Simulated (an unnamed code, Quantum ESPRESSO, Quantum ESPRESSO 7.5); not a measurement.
# Evanescent states of CsCl, caesium chloride type, lattice constant set to 4.137 Å

How good a tunnel barrier is CsCl, caesium chloride type, lattice constant set to 4.137 Å?

Calculated with Quantum ESPRESSO 7.5; plane-wave DFT, LDA, GBRV ultrasoft pseudopotentials (cross-check by the unnamed code with PAW datasets).

The structure was built from a prototype and need not be the compound's stable phase.

### Step 1. The starting structure

It takes space group Pm-3m (No. 221, cubic). The conventional cell has a = 4.137 Å, b = 4.137 Å, c = 4.137 Å, α = 90.00°, β = 90.00°, γ = 90.00°. Cs has 8 Cl at 3.58 Å nearest. Cl has 8 Cs at 3.58 Å nearest. Farther neighbours and most contacts between anions are not listed.

### Step 2. Self-consistent run

pwcond needs a cell whose third axis lies along the current and stands perpendicular to the other two.

Input file scf.in:

```
&control
  prefix = 'scf'
  outdir = './out'
  pseudo_dir = './pseudo'
  calculation = 'scf'
  tprnfor = .true.
/
&system
  ibrav = 0
  nat = 2
  ntyp = 2
  ecutwfc = 40
  ecutrho = 200
  occupations = 'fixed'
  nbnd = 12
/
&electrons
  conv_thr = 1e-09
  mixing_beta = 0.6
  electron_maxstep = 120
/
ATOMIC_SPECIES
  Cs  132.9055  cs_lda_v1.uspp.F.UPF
  Cl  35.4500  cl_lda_v1.4.uspp.F.UPF
CELL_PARAMETERS angstrom
  4.13700000000000 0.00000000000000 0.00000000000000
  0.00000000000000 4.13700000000000 0.00000000000000
  0.00000000000000 0.00000000000000 4.13700000000000
ATOMIC_POSITIONS crystal
  Cs  0.000000000000 0.000000000000 0.000000000000
  Cl  0.500000000000 0.500000000000 0.500000000000
K_POINTS automatic
  6 6 6 0 0 0
```

Command:

```console
$ OMP_NUM_THREADS=1 mpirun -n 2 pw.x -nk 2 -in scf.in > scf.out
```

Output:

```text
Program PWSCF v.7.5 starts
[citation notice left out]

     Parallel version (MPI & OpenMP), running on       2 processor cores
     Number of MPI processes:                 2
     Threads/MPI process:                     1

     MPI processes distributed on     1 nodes
[...]
Current dimensions of program PWSCF are:
     Max number of different atomic species (ntypx) = 10
     Max number of k-points (npk) =  40000
     Max angular momentum in pseudopotentials (lmaxx) =  4
     Message from routine setup:
     using ibrav=0 with symmetry is DISCOURAGED, use correct ibrav instead

     K-points division:     npool     =       2
     Subspace diagonalization in iterative solution of the eigenvalue problem:
     a serial algorithm will be used

     G-vector sticks info
     --------------------
     sticks:   dense  smooth     PW     G-vecs:    dense   smooth      PW
     Sum         973     777    241                22887    16279    2801

     Using Slab Decomposition

     bravais-lattice index     =            0
     lattice parameter (alat)  =       7.8178  a.u.
     unit-cell volume          =     477.8077 (a.u.)^3
     number of atoms/cell      =            2
     number of atomic types    =            2
     number of electrons       =        16.00
     number of Kohn-Sham states=           12
     kinetic-energy cutoff     =      40.0000  Ry
     charge density cutoff     =     200.0000  Ry
     scf convergence threshold =      1.0E-09
     mixing beta               =       0.6000
     number of iterations used =            8  plain     mixing
     Exchange-correlation=  SLA  PZ   NOGX NOGC
                           (   1   1   0   0   0   0   0)

     celldm(1)=   7.817797  celldm(2)=   0.000000  celldm(3)=   0.000000
     celldm(4)=   0.000000  celldm(5)=   0.000000  celldm(6)=   0.000000

     crystal axes: (cart. coord. in units of alat)
               a(1) = (   1.000000   0.000000   0.000000 )
               a(2) = (   0.000000   1.000000   0.000000 )
               a(3) = (   0.000000   0.000000   1.000000 )

     reciprocal axes: (cart. coord. in units 2 pi/alat)
               b(1) = (  1.000000  0.000000  0.000000 )
               b(2) = (  0.000000  1.000000  0.000000 )
               b(3) = (  0.000000  0.000000  1.000000 )

     PseudoPot. # 1 for Cs read from file:
     ./pseudo/cs_lda_v1.uspp.F.UPF
     Pseudo is Ultrasoft + core correction, Zval =  9.0
     Generated by new atomic code, or converted to UPF format
     Using radial grid of  905 points,  6 beta functions with:
                l(1) =   0
                l(2) =   0
                l(3) =   1
                l(4) =   1
                l(5) =   2
                l(6) =   2
     Q(r) pseudized with  6 coefficients,  rinner =    1.500   1.500   1.500
                                                       1.500   1.500

     PseudoPot. # 2 for Cl read from file:
     ./pseudo/cl_lda_v1.4.uspp.F.UPF
     Pseudo is Ultrasoft + core correction, Zval =  7.0
     Generated by new atomic code, or converted to UPF format
     Using radial grid of  909 points,  6 beta functions with:
                l(1) =   0
                l(2) =   0
                l(3) =   1
                l(4) =   1
                l(5) =   2
                l(6) =   2
     Q(r) pseudized with  8 coefficients,  rinner =    1.300   1.300   1.300
                                                       1.300   1.300

     atomic species   valence    mass     pseudopotential
     Cs                9.00   132.90550     Cs( 1.00)
     Cl                7.00    35.45000     Cl( 1.00)

     48 Sym. Ops., with inversion, found

   Cartesian axes

     site n.     atom                  positions (alat units)
         1        Cs     tau(   1) = (   0.0000000   0.0000000   0.0000000  )
         2        Cl     tau(   2) = (   0.5000000   0.5000000   0.5000000  )

     number of k points=    20
                       cart. coord. in units 2pi/alat
        k(    1) = (   0.0000000   0.0000000   0.0000000), wk =   0.0092593
        k(    2) = (   0.0000000   0.0000000   0.1666667), wk =   0.0555556
        k(    3) = (   0.0000000   0.0000000   0.3333333), wk =   0.0555556
        k(    4) = (   0.0000000   0.0000000  -0.5000000), wk =   0.0277778
        k(    5) = (   0.0000000   0.1666667   0.1666667), wk =   0.1111111
        k(    6) = (   0.0000000   0.1666667   0.3333333), wk =   0.2222222
        k(    7) = (   0.0000000   0.1666667  -0.5000000), wk =   0.1111111
        k(    8) = (   0.0000000   0.3333333   0.3333333), wk =   0.1111111
        k(    9) = (   0.0000000   0.3333333  -0.5000000), wk =   0.1111111
        k(   10) = (   0.0000000  -0.5000000  -0.5000000), wk =   0.0277778
[...]
k(   20) = (  -0.5000000  -0.5000000  -0.5000000), wk =   0.0092593

     Dense  grid:    22887 G-vectors     FFT dimensions: (  36,  36,  36)

     Smooth grid:    16279 G-vectors     FFT dimensions: (  32,  32,  32)

     Estimated max dynamical RAM per process >      53.70 MB

     Estimated total dynamical RAM >     101.82 MB

     Check: negative core charge=   -0.000001

     Initial potential from superposition of free atoms

     starting charge      15.9682, renormalised to      16.0000

     negative rho (up, down):  1.501E-02 0.000E+00
     Starting wfcs are   17 randomized atomic wfcs

     total cpu time spent up to now is        1.2 secs

     per-process dynamical memory:    50.0 Mb

     Self-consistent Calculation

     iteration #  1     ecut=    40.00 Ry     beta= 0.60
     Davidson diagonalization with overlap
     ethr =  1.00E-02,  avg # of iterations =  3.5

     Threshold (ethr) on eigenvalues was too large:
     Diagonalizing with lowered threshold

     Davidson diagonalization with overlap
     ethr =  4.60E-04,  avg # of iterations =  2.1

     negative rho (up, down):  1.534E-02 0.000E+00

     total cpu time spent up to now is        1.9 secs

     total energy              =     -96.58729352 Ry
     estimated scf accuracy    <       0.07089095 Ry

     iteration #  2     ecut=    40.00 Ry     beta= 0.60
[...]
negative rho (up, down):  1.481E-02 0.000E+00

[...]
total energy              =     -96.60828580 Ry
     estimated scf accuracy    <       0.01403535 Ry

     iteration #  3     ecut=    40.00 Ry     beta= 0.60
[...]
negative rho (up, down):  1.459E-02 0.000E+00

[...]
total energy              =     -96.61072212 Ry
     estimated scf accuracy    <       0.00048609 Ry

     iteration #  4     ecut=    40.00 Ry     beta= 0.60
[...]
negative rho (up, down):  1.461E-02 0.000E+00

[...]
total energy              =     -96.61075499 Ry
     estimated scf accuracy    <       0.00000723 Ry

     iteration #  5     ecut=    40.00 Ry     beta= 0.60
[...]
negative rho (up, down):  1.462E-02 0.000E+00

[...]
total energy              =     -96.61075930 Ry
     estimated scf accuracy    <       0.00000025 Ry

     iteration #  6     ecut=    40.00 Ry     beta= 0.60
[...]
negative rho (up, down):  1.461E-02 0.000E+00

[...]
total energy              =     -96.61075958 Ry
     estimated scf accuracy    <       0.00000005 Ry

     iteration #  7     ecut=    40.00 Ry     beta= 0.60
[...]
negative rho (up, down):  1.461E-02 0.000E+00

[...]
End of self-consistent calculation

          k = 0.0000 0.0000 0.0000 (  2007 PWs)   bands (ev):

   -16.7310  -9.4202  -3.1559  -3.1559  -3.1559   2.6690   2.6690   2.6690
     7.4687   7.8229   7.8229  12.5867

          k = 0.0000 0.0000 0.1667 (  2024 PWs)   bands (ev):

   -16.7112  -9.4297  -3.3083  -3.1206  -3.1206   2.2997   2.6126   2.6126
     8.0067   8.1085   8.4723  12.3320

          k = 0.0000 0.0000 0.3333 (  2040 PWs)   bands (ev):

   -16.6708  -9.4516  -3.5795  -3.0478  -3.0478   1.7033   2.4946   2.4946
     8.4929   9.3015  10.1014  12.0637

          k = 0.0000 0.0000-0.5000 (  2040 PWs)   bands (ev):

   -16.6504  -9.4642  -3.7007  -3.0102  -3.0102   1.4486   2.4331   2.4331
     8.8663   9.9679  11.1405  12.0244

          k = 0.0000 0.1667 0.1667 (  2031 PWs)   bands (ev):

   -16.6920  -9.4289  -3.3728  -3.2232  -3.0884   2.1465   2.5242   2.5811
     8.3301   8.5988   8.8536  11.8707

          k = 0.0000 0.1667 0.3333 (  2045 PWs)   bands (ev):

   -16.6531  -9.4297  -3.6315  -3.2670  -3.0221   1.8162   2.4193   2.5125
     8.7556   9.3751  10.1397  11.6227

[...]
highest occupied, lowest unoccupied level (ev):     2.6690    7.4687

!    total energy              =     -96.61075959 Ry
     estimated scf accuracy    <          1.1E-10 Ry

     The total energy is the sum of the following terms:
     one-electron contribution =      -6.92517142 Ry
     hartree contribution      =      10.04338735 Ry
     xc contribution           =     -39.62347443 Ry
     ewald contribution        =     -60.10550109 Ry

     convergence has been achieved in   7 iterations

     negative rho (up, down):  1.461E-02 0.000E+00

     Forces acting on atoms (cartesian axes, Ry/au):

     atom    1 type  1   force =     0.00000000    0.00000000    0.00000000
     atom    2 type  2   force =     0.00000000    0.00000000    0.00000000

     Total force =     0.000000     Total SCF correction =     0.000000

[...]
=------------------------------------------------------------------------------=
   JOB DONE.
=------------------------------------------------------------------------------=
```

Wall time 5.1 s (2 MPI ranks of Intel Xeon Platinum 8375C at 2.90GHz (Ice Lake), shared host); peak memory 0.21 GiB; 9.6 s of CPU time.

Numbers from this step:

| Property | Result |
| --- | --- |
| free energy | -1314.4563 eV |
| valence top, on the run's zero | 2.669 eV |
| conduction bottom, on the run's zero | 7.469 eV |
| gap by band count | 4.800 eV |

The program's own clock; routines nest. Time by routine:

```
  routine  wall time (s)  calls
    PWSCF           4.25      1
electrons           2.89      1
  c_bands           1.74      8
  cegterg           1.34     80
    h_psi           1.12    355
 init_run           1.06      1
 vloc_psi           0.92    355
     fftw           0.85   6348
 sum_band           0.71      8
   hinit0           0.49      1
     newd           0.47      8
      fft           0.28     51
  wfcinit           0.25      1
  potinit           0.21      1
```

The run needed 7 iterations to bring the estimated error under 1e-09 Ry.

(Continued in part 2 of 4.)

[Logs are printed without paths, hosts, clocks, repeated set-up lines and the standing remarks that a program may print on its own settings, such as how far it seeks lower states.]

[Hosts, paths, dates, database ids (printed as entryN), source tags and the programs' standing remarks are cut or masked in the printed files.]

[Maps of the electrostatic potential energy from the unnamed code leave out the sawtooth potential of an applied field or a dipole correction, so their vacuum need not be flat; planar profiles and work functions include it.]
